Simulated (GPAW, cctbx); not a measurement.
# RbMgF3: what bonding does to one electron reflection, worked out

RbMgF3, Pm-3m (no. 221), a = 4.1067 Å, b = 4.1067 Å, c = 4.1067 Å, α = 90.00°, β = 90.00°, γ = 90.00°.

```
atom  mult.    x    y    z
 Rb1      1    0    0    0
 Mg1      1  1/2  1/2  1/2
  F1      3    0  1/2  1/2
```

The structure was built from the perovskite structure type, with a starting volume within about 10 % of a database entry's, and then relaxed; it need not be the stable form.

A DFT run (GPAW, PBE, 550 eV, 5×5×5 k-points, Fermi–Dirac width 0.05 eV) gives the static X-ray structure factor of 010 as 14.831 e for the conventional cell; superposed free atoms give 14.954 e. **Problem.** Find the Fourier component V of the crystal potential and the two-beam extinction distance at 200 kV in both cases.

### 1. Geometry

The cell volume is Ω = 69.26 Å³ and d(010) = 4.1067 Å, so g = 1/d = 0.2435 Å⁻¹.

### 2. The nuclei

Electrons feel nuclei as well as electrons, so the nuclear charges are summed with the same phases.

Phase sums Σ exp(2πi h·x), turned so that the total is real and positive: Rb +1.000, Mg -1.000, F -1.000. Then F_Z = 37 × (+1.000) + 12 × (-1.000) + 9 × (-1.000) = 16.00 e. The electron term has the same sign for this reflection.

### 3. Mott–Bethe

Poisson's equation, term by term, gives V = (e/4πε₀)(F_Z − F)/(πΩg²), with e/4πε₀ = 14.3996 V Å.

The prefactor is 14.3996 × 4.1067²/(π × 69.26) = 1.11613 V per electron. Free atoms: (16.00 − 14.954) × 1.11613 = 1.167 V. Crystal: (16.00 − 14.831) × 1.11613 = 1.305 V. F changes by -0.82 % and V by +11.8 %: the same 0.12 e is measured against F_Z − F = 1.0 e in place of F = 15.0 e.

### 4. Extinction distance

In the two-beam case ξ = 1/(λU) with U = 2γm₀eV/h², that is ξ = 150.41 V Å²/(γλV).

At 200 kV, λ = 0.02508 Å and γ = 1.3914. Free atoms: ξ = 3692 Å. Crystal: ξ = 3304 Å. The thickness fringes go as sin²(πt/ξ), so the two patterns slip by a quarter of a period when t|1/ξ₁ − 1/ξ₀| = 1/4, at t ≈ 785 nm. Thermal motion, absorption and many-beam coupling, left out here, change a real pattern.

### 5. Answer

V(010) is 1.30 V against 1.17 V, and ξ is 3304 against 3692 Å. Limits: static atoms, two beams.

Run times and hardware (RbMgF3), on shared hosts:

| program | run | level | atoms | k-mesh | cutoff | hardware | wall time |
| --- | --- | --- | --- | --- | --- | --- | --- |
| GPAW | relaxation | PBE | 5 | 4×4×4 | 900 eV | 4 MPI ranks of Arm Neoverse V2 | 20 s |
| GPAW | SCF and density | PBE | 5 | 5×5×5 | 550 eV | 4 MPI ranks of Arm Neoverse V2 | 5.9 s |
| cctbx | structure factors | – | – | – | – | 1 thread of Arm Neoverse V2 | 0.24 s |

Each time is that of one step. Some steps read the files of earlier runs, which need not all be listed here.

[Outputs are excerpts: Python notices, other lines and further rows are left out; steps that failed or that the build refused (PBEsol, TPSS) are not shown.]

[Logs are printed without paths, hosts, clocks, repeated set-up lines and the standing remarks that a program may print on its own settings, such as how far it seeks lower states.]
